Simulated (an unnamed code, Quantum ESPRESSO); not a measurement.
# Thickness dependence of 1T-SiSe2, part 2 of 7

Wanted: polarisability and band edges of 1T-SiSe2, layer by layer.

Quantum ESPRESSO 7.5; plane-wave DFT, PBE, PseudoDojo norm-conserving pseudopotentials; geometry by the unnamed code with PAW datasets.

So far: Starting point; Relaxation with the unnamed code, 1 layer.

**3. Self-consistent run, 1 layer: no field**

The zero-field run is the reference. tefield and dipfield are on already, so that all runs share k-points and boundary.

Level of this step: plane-wave DFT, PBE, PseudoDojo norm-conserving pseudopotentials (Quantum ESPRESSO 7.5).

Contents of n1.f0.in:

```
&control
  prefix = 'n1.f0'
  outdir = './out'
  pseudo_dir = './pseudo'
  calculation = 'scf'
  tprnfor = .true.
  tefield = .true.
  dipfield = .true.
/
&system
  ibrav = 0
  nat = 3
  ntyp = 2
  ecutwfc = 78
  ecutrho = 312
  occupations = 'smearing'
  smearing = 'fd'
  degauss = 0.004
  edir = 3
  emaxpos = 0.97
  eopreg = 0.04
  eamp = 0.0
  nbnd = 22
/
&electrons
  conv_thr = 1e-09
  mixing_beta = 0.4
  electron_maxstep = 120
  mixing_mode = 'plain'
/
ATOMIC_SPECIES
  Se  78.9710  Se.dojo-sr-pbe-0.4.1-standard.upf
  Si  28.0850  Si.dojo-sr-pbe-0.4.1-standard.upf
CELL_PARAMETERS angstrom
  3.50793631955176 0.00000000000000 -0.00000000000000
  -1.75396815977588 3.03796196758991 0.00000000000000
  -0.00000000000000 0.00000000000000 18.80804977810000
ATOMIC_POSITIONS crystal
  Se  0.666666666667 0.333333333333 0.423608592488
  Si  0.000000000000 -0.000000000000 0.500000103918
  Se  0.333333333333 0.666666666667 0.576391303593
K_POINTS automatic
  12 12 1 0 0 0
```

Command:

```
$ OMP_NUM_THREADS=1 mpirun -n 4 pw.x -nk 4 -in n1.f0.in > n1.f0.out
```

Output:

```text
Program PWSCF v.7.5 starts
[citation notice left out]

     Parallel version (MPI & OpenMP), running on       4 processor cores
     Number of MPI processes:                 4
     Threads/MPI process:                     1

     MPI processes distributed on     1 nodes
[...]
Current dimensions of program PWSCF are:
     Max number of different atomic species (ntypx) = 10
     Max number of k-points (npk) =  40000
     Max angular momentum in pseudopotentials (lmaxx) =  4
     Presently no symmetry can be used with electric field

     K-points division:     npool     =       4
     Subspace diagonalization in iterative solution of the eigenvalue problem:
     a serial algorithm will be used

     G-vector sticks info
     --------------------
     sticks:   dense  smooth     PW     G-vecs:    dense   smooth      PW
     Sum         955     955    295               126049   126049   21393

     Using Slab Decomposition

     bravais-lattice index     =            0
     lattice parameter (alat)  =       6.6290  a.u.
     unit-cell volume          =    1352.6156 (a.u.)^3
     number of atoms/cell      =            3
     number of atomic types    =            2
     number of electrons       =        36.00
     number of Kohn-Sham states=           22
     kinetic-energy cutoff     =      78.0000  Ry
     charge density cutoff     =     312.0000  Ry
     scf convergence threshold =      1.0E-09
     mixing beta               =       0.4000
     number of iterations used =            8  plain     mixing
     Exchange-correlation= PBE
                           (   1   4   3   4   0   0   0)

     celldm(1)=   6.629039  celldm(2)=   0.000000  celldm(3)=   0.000000
     celldm(4)=   0.000000  celldm(5)=   0.000000  celldm(6)=   0.000000

     crystal axes: (cart. coord. in units of alat)
               a(1) = (   1.000000   0.000000  -0.000000 )
               a(2) = (  -0.500000   0.866025   0.000000 )
               a(3) = (  -0.000000   0.000000   5.361571 )

     reciprocal axes: (cart. coord. in units 2 pi/alat)
               b(1) = (  1.000000  0.577350  0.000000 )
               b(2) = ( -0.000000  1.154701 -0.000000 )
               b(3) = (  0.000000  0.000000  0.186512 )

     PseudoPot. # 1 for Se read from file:
     ./pseudo/Se.dojo-sr-pbe-0.4.1-standard.upf
     Pseudo is Norm-conserving + core correction, Zval = 16.0
     Generated using ONCVPSP code by D. R. Hamann
     Using radial grid of 1214 points,  6 beta functions with:
                l(1) =   0
                l(2) =   0
                l(3) =   1
                l(4) =   1
                l(5) =   2
                l(6) =   2

     PseudoPot. # 2 for Si read from file:
     ./pseudo/Si.dojo-sr-pbe-0.4.1-standard.upf
     Pseudo is Norm-conserving + core correction, Zval =  4.0
     Generated using ONCVPSP code by D. R. Hamann
     Using radial grid of 1510 points,  6 beta functions with:
                l(1) =   0
                l(2) =   0
                l(3) =   1
                l(4) =   1
                l(5) =   2
                l(6) =   2

     atomic species   valence    mass     pseudopotential
     Se               16.00    78.97100     Se( 1.00)
     Si                4.00    28.08500     Si( 1.00)

     No symmetry found

   Cartesian axes

     site n.     atom                  positions (alat units)
         1        Se     tau(   1) = (   0.5000000   0.2886751   2.2712076  )
         2        Si     tau(   2) = (   0.0000000   0.0000000   2.6807861  )
         3        Se     tau(   3) = (  -0.0000000   0.5773503   3.0903629  )

     number of k points=    74  Fermi-Dirac smearing, width (Ry)=  0.0040
                       cart. coord. in units 2pi/alat
        k(    1) = (   0.0000000   0.0000000   0.0000000), wk =   0.0138889
        k(    2) = (   0.0000000   0.0962250   0.0000000), wk =   0.0277778
        k(    3) = (   0.0000000   0.1924501   0.0000000), wk =   0.0277778
        k(    4) = (   0.0000000   0.2886751   0.0000000), wk =   0.0277778
        k(    5) = (   0.0000000   0.3849002   0.0000000), wk =   0.0277778
        k(    6) = (   0.0000000   0.4811252   0.0000000), wk =   0.0277778
        k(    7) = (   0.0000000  -0.5773503   0.0000000), wk =   0.0138889
        k(    8) = (   0.0833333   0.0481125   0.0000000), wk =   0.0277778
        k(    9) = (   0.0833333   0.1443376   0.0000000), wk =   0.0277778
        k(   10) = (   0.0833333   0.2405626   0.0000000), wk =   0.0277778
[...]
k(   74) = (  -0.5000000  -0.8660254   0.0000000), wk =   0.0138889

     Dense  grid:   126049 G-vectors     FFT dimensions: (  40,  40, 200)

     Initial potential from superposition of free atoms

     starting charge      35.9992, renormalised to      36.0000

     negative rho (up, down):  3.512E-06 0.000E+00

     Adding external electric field

     Computed dipole along edir(3) :
        Dipole               -0.0000 Ry au,         -0.0000 Debye
        Dipole field         -0.0000 Ry au,

        Potential amp.        0.0000 Ry
        Total length         34.1204 bohr

     Starting wfcs are   22 randomized atomic wfcs

     Self-consistent Calculation

     iteration #  1     ecut=    78.00 Ry     beta= 0.40
     Davidson diagonalization with overlap
     ethr =  1.00E-02,  avg # of iterations =  4.5

     Threshold (ethr) on eigenvalues was too large:
     Diagonalizing with lowered threshold

     Davidson diagonalization with overlap
     ethr =  1.11E-04,  avg # of iterations =  7.4

     negative rho (up, down):  1.183E-06 0.000E+00

     Adding external electric field

     Computed dipole along edir(3) :
        Dipole               -0.0000 Ry au,         -0.0000 Debye
        Dipole field         -0.0000 Ry au,

        Potential amp.        0.0000 Ry
        Total length         34.1204 bohr

     total energy              =    -493.47806168 Ry
     estimated scf accuracy    <       0.04187032 Ry

     iteration #  2     ecut=    78.00 Ry     beta= 0.40
[...]
negative rho (up, down):  1.123E-07 0.000E+00

[...]
Dipole                0.0001 Ry au,          0.0002 Debye
[...]
total energy              =    -493.47848612 Ry
     estimated scf accuracy    <       0.00942422 Ry

     iteration #  3     ecut=    78.00 Ry     beta= 0.40
[...]
Dipole               -0.0003 Ry au,         -0.0007 Debye
[...]
total energy              =    -493.47904164 Ry
     estimated scf accuracy    <       0.00076932 Ry

     iteration #  4     ecut=    78.00 Ry     beta= 0.40
[...]
Dipole                0.0006 Ry au,          0.0015 Debye
[...]
total energy              =    -493.47910740 Ry
     estimated scf accuracy    <       0.00003439 Ry

     iteration #  5     ecut=    78.00 Ry     beta= 0.40
[...]
Dipole               -0.0019 Ry au,         -0.0048 Debye
[...]
total energy              =    -493.47911372 Ry
     estimated scf accuracy    <       0.00000753 Ry

     iteration #  6     ecut=    78.00 Ry     beta= 0.40
[...]
Dipole                0.0005 Ry au,          0.0012 Debye
[...]
total energy              =    -493.47911330 Ry
     estimated scf accuracy    <       0.00001034 Ry

     iteration #  7     ecut=    78.00 Ry     beta= 0.40
[...]
Dipole                0.0001 Ry au,          0.0001 Debye
[...]
total energy              =    -493.47911472 Ry
     estimated scf accuracy    <       0.00000079 Ry

     iteration #  8     ecut=    78.00 Ry     beta= 0.40
[...]
Dipole               -0.0000 Ry au,         -0.0001 Debye
[...]
total energy              =    -493.47911481 Ry
     estimated scf accuracy    <       0.00000003 Ry

     iteration #  9     ecut=    78.00 Ry     beta= 0.40
[...]
Dipole               -0.0000 Ry au,         -0.0000 Debye
[...]
total energy              =    -493.47911482 Ry
     estimated scf accuracy    <          5.5E-09 Ry

     iteration # 10     ecut=    78.00 Ry     beta= 0.40
[...]
Dipole                0.0000 Ry au,          0.0001 Debye
[...]
End of self-consistent calculation

          k = 0.0000 0.0000 0.0000 ( 15819 PWs)   bands (ev):

   -48.2760 -48.2760 -48.2760 -48.2760 -48.2161 -48.2161 -48.2154 -48.2154
   -48.1981 -48.1977 -16.0507 -14.0868  -7.1026  -2.5699  -1.6559  -1.6559
    -1.4656  -1.4656   1.0778   2.3436   3.1870   3.1870

          k = 0.0000 0.0962 0.0000 ( 15776 PWs)   bands (ev):

   -48.2760 -48.2759 -48.2759 -48.2758 -48.2161 -48.2161 -48.2155 -48.2154
   -48.1980 -48.1976 -15.9619 -14.0267  -7.0788  -2.6969  -2.4996  -2.1335
    -1.8067  -1.1991   1.6152   2.7202   3.1999   3.3568

          k = 0.0000 0.1925 0.0000 ( 15714 PWs)   bands (ev):

   -48.2760 -48.2759 -48.2755 -48.2754 -48.2163 -48.2162 -48.2156 -48.2153
   -48.1977 -48.1974 -15.7000 -13.8575  -7.0711  -4.1356  -2.7842  -2.7394
    -2.4009  -1.1539   1.5576   2.9645   3.8163   4.1736

          k = 0.0000 0.2887 0.0000 ( 15756 PWs)   bands (ev):

   -48.2760 -48.2759 -48.2750 -48.2750 -48.2165 -48.2163 -48.2158 -48.2154
   -48.1975 -48.1972 -15.2810 -13.6177  -7.3348  -5.2914  -3.6940  -3.2816
    -2.2661  -1.3154   0.7745   3.3169   4.2941   4.3358

          k = 0.0000 0.3849 0.0000 ( 15716 PWs)   bands (ev):

   -48.2760 -48.2759 -48.2746 -48.2745 -48.2166 -48.2164 -48.2159 -48.2153
   -48.1972 -48.1970 -14.7413 -13.3896  -8.0609  -5.9902  -4.1329  -3.6973
    -2.1832  -1.5298   0.0341   3.3270   3.8063   4.6565

          k = 0.0000 0.4811 0.0000 ( 15746 PWs)   bands (ev):

   -48.2760 -48.2759 -48.2743 -48.2742 -48.2168 -48.2165 -48.2161 -48.2154
   -48.1970 -48.1969 -14.1634 -13.3103  -8.7808  -6.5067  -4.0654  -3.9561
    -2.2261  -1.6920  -0.4816   3.1876   3.6279   4.7355

[...]
the Fermi energy is    -0.8794 ev

!    total energy              =    -493.47911482 Ry
     estimated scf accuracy    <          3.2E-10 Ry
     smearing contrib. (-TS)   =      -0.00003715 Ry
     internal energy E=F+TS    =    -493.47907767 Ry

     The total energy is F=E-TS. E is the sum of the following terms:
     one-electron contribution =   -1641.60062348 Ry
     hartree contribution      =     817.04015076 Ry
     xc contribution           =     -99.99847072 Ry
     ewald contribution        =     431.07986577 Ry
     electric field correction =       0.00000000 Ry

     convergence has been achieved in  10 iterations

     Forces acting on atoms (cartesian axes, Ry/au):

     atom    1 type  1   force =    -0.00000016    0.00000007   -0.00026867
     atom    2 type  2   force =     0.00000006   -0.00000000    0.00000467
     atom    3 type  1   force =     0.00000011   -0.00000007    0.00026401

     Total force =     0.000377     Total SCF correction =     0.000105
     SCF correction compared to forces is large: reduce conv_thr to get better values

[...]
=------------------------------------------------------------------------------=
   JOB DONE.
=------------------------------------------------------------------------------=
[key lines of the parts left out:]
Dipole field          0.0000 Ry au,
```

Hardware: 4 MPI ranks of Arm Neoverse V1, shared host.

This step gave:

| Quantity | Value |
| --- | --- |
| free energy | -6714.1254 eV |
| energy at zero smearing | -6714.1251 eV |
| Fermi energy | -0.8794 eV |
| dipole along the normal | 2.08e-5 e·Å |
| valence top, on the run's zero | -1.154 eV |
| conduction bottom, on the run's zero | -0.6610 eV |
| gap by band count | 0.4929 eV |

The run needed 10 iterations to bring the estimated error under 1e-09 Ry; the largest force on any atom, held or free, is 0.01 eV/Å.

**4. Potential by pp.x, 1 layer**

plot_num = 11 writes the bare and Hartree potential. It leaves out exchange and correlation, which fade slowly, so it flattens close to the surface.

Contents of n1.f0.pot.in:

```
&inputpp
  prefix = 'n1.f0'
  outdir = './out'
  filplot = 'n1.f0.pot.dat'
  plot_num = 11
/
```

Command:

```
$ OMP_NUM_THREADS=1 mpirun -n 4 pp.x -in n1.f0.pot.in > n1.f0.pot.out
```

Output:

```text
[banner, memory and clock lines left out]
Program POST-PROC v.7.5 starts

          URL

     ./out/n1.f0.save/

     IMPORTANT: XC functional enforced from input :
     Exchange-correlation= PBE
                           (   1   4   3   4   0   0   0)
     Any further DFT definition will be discarded
     Please, verify this is what you really want

     Adding external electric field

     Computed dipole along edir(3) :
        Dipole                0.0000 Ry au,          0.0001 Debye
        Dipole field          0.0000 Ry au,

        Potential amp.       -0.0000 Ry
        Total length         34.1204 bohr

     Calling punch_plot, plot_num =  11

     Adding external electric field

     Computed dipole along edir(3) :
        Dipole                0.0000 Ry au,          0.0001 Debye
        Dipole field          0.0000 Ry au,

        Potential amp.       -0.0000 Ry
        Total length         34.1204 bohr

     Writing data to file  n1.f0.pot.dat
     Message from routine chdens:
     namelist plot not found or invalid, exiting
```

Read from the output:

```
slope of the potential above                                          : 3.62e-5 eV/Å
upper vacuum line continued to the top atoms, over the valence top    : 5.688 eV
slope of the potential below                                          : -2.81e-5 eV/Å
lower vacuum line continued to the bottom atoms, over the valence top : 5.689 eV
vacuum level at the upper face over the valence top of the mesh       : 5.688 eV
vacuum level at the lower face over the valence top of the mesh       : 5.689 eV
```

Electrostatic potential energy of an electron, with the sawtooth; zero at the highest filled level of the SCF mesh. Potential energy, planar mean against z:

```csv
z (Å),"potential energy, planar mean (eV)"
0.0,5.69
0.5,5.69
1.0,5.69
1.5,5.69
2.0,5.69
2.5,5.69
3.0,5.69
3.5,5.69
4.0,5.69
4.5,5.69
5.0,5.68
5.5,5.66
6.0,5.55
6.5,5.06
7.0,2.90
7.5,-4.66
8.0,-11.1
8.5,-6.44
9.0,-6.43
9.5,-8.57
10.0,-5.21
10.5,-8.66
11.0,-9.98
11.5,-1.07
12.0,4.10
12.5,5.33
13.0,5.61
13.5,5.67
14.0,5.68
14.5,5.69
15.0,5.69
15.5,5.69
16.0,5.69
16.5,5.69
17.0,5.69
17.5,5.69
18.0,5.69
18.5,5.69
```

**5. Self-consistent run, 1 layer: field 0.1 V/Å**

eamp is the field in Hartree atomic units (1 a.u. = 51.42 V/Å). With dipfield on, it is the field in the vacuum beside an isolated sheet. The run starts from the density of the one before.

n1.f1.in, as its differences from the input of step 3:

```diff
@@ -1,3 +1,3 @@
 &control
-  prefix = 'n1.f0'
+  prefix = 'n1.f1'
   outdir = './out'
@@ -21,3 +21,3 @@
   eopreg = 0.04
-  eamp = 0.0
+  eamp = 0.00194469
   nbnd = 22
@@ -29,2 +29,3 @@
   mixing_mode = 'plain'
+  startingpot = 'file'
 /
```

Command:

```
$ cp -r out/n1.f0.save out/n1.f1.save
$ OMP_NUM_THREADS=1 mpirun -n 4 pw.x -nk 4 -in n1.f1.in > n1.f1.out
```

Output:

```text
[banner, memory and clock lines left out]
Program PWSCF v.7.5 starts
[...]
number of electrons       =        36.00
     number of Kohn-Sham states=           22
     kinetic-energy cutoff     =      78.0000  Ry
     charge density cutoff     =     312.0000  Ry
[...]
number of k points=    74  Fermi-Dirac smearing, width (Ry)=  0.0040
[...]
Dense  grid:   126049 G-vectors     FFT dimensions: (  40,  40, 200)
     The initial density is read from file :
[...]
Starting wfcs are   22 randomized atomic wfcs
[...]
estimated scf accuracy    <       0.00641609 Ry
[...]
estimated scf accuracy    <       0.03976122 Ry
[...]
estimated scf accuracy    <       0.00002293 Ry
[...]
estimated scf accuracy    <       0.00001490 Ry
[...]
estimated scf accuracy    <       0.00000065 Ry
[...]
estimated scf accuracy    <       0.00000002 Ry
[...]
Computed dipole along edir(3) :
        Dipole                0.0567 Ry au,          0.1442 Debye
        Dipole field          0.0005 Ry au,
        E field amplitude [Ha a.u.]:  1.9447E-03
        Potential amp.        0.0967 Ry
        Total length         34.1204 bohr
[...]
the Fermi energy is    -0.8661 ev
!    total energy              =    -493.47922501 Ry
     estimated scf accuracy    <          8.9E-10 Ry
     smearing contrib. (-TS)   =      -0.00003716 Ry
     internal energy E=F+TS    =    -493.47918785 Ry
[...]
one-electron contribution =   -1641.59918119 Ry
     hartree contribution      =     817.03876814 Ry
     xc contribution           =     -99.99844985 Ry
     ewald contribution        =     431.07986577 Ry
     electric field correction =      -0.00019072 Ry
     convergence has been achieved in   7 iterations
[...]
Total force =     0.001209     Total SCF correction =     0.000108
[...]
```

Read from the output:

| Quantity | Value |
| --- | --- |
| free energy | -6714.1269 eV |
| energy at zero smearing | -6714.1266 eV |
| Fermi energy | -0.8661 eV |
| dipole along the normal | 0.03002 e·Å |
| valence top, on the run's zero | -1.141 eV |
| conduction bottom, on the run's zero | -0.6477 eV |

**6. Potential by pp.x, 1 layer**

Contents of n1.f1.pot.in:

```
&inputpp
  prefix = 'n1.f1'
  outdir = './out'
  filplot = 'n1.f1.pot.dat'
  plot_num = 11
/
```

Command:

```
$ OMP_NUM_THREADS=1 mpirun -n 4 pp.x -in n1.f1.pot.in > n1.f1.pot.out
```

Read from the output:

| Quantity | Value |
| --- | --- |
| slope of the potential above | 0.1000 eV/Å |
| upper vacuum line continued to the top atoms, over the valence top | 5.578 eV |
| slope of the potential below | 0.09997 eV/Å |
| lower vacuum line continued to the bottom atoms, over the valence top | 5.800 eV |

The slope in the vacuum is 0.100 eV/Å for an applied 0.10 V/Å, as it should be.

(Part 2 of 7 ends here.)

[Logs are printed without paths, hosts, clocks, repeated set-up lines and the standing remarks that a program may print on its own settings, such as how far it seeks lower states.]

[Hosts, paths, dates, database ids (printed as entryN), source tags and the programs' standing remarks are cut or masked in the printed files.]

[Maps of the electrostatic potential energy from the unnamed code leave out the sawtooth potential of an applied field or a dipole correction, so their vacuum need not be flat; planar profiles and work functions include it.]
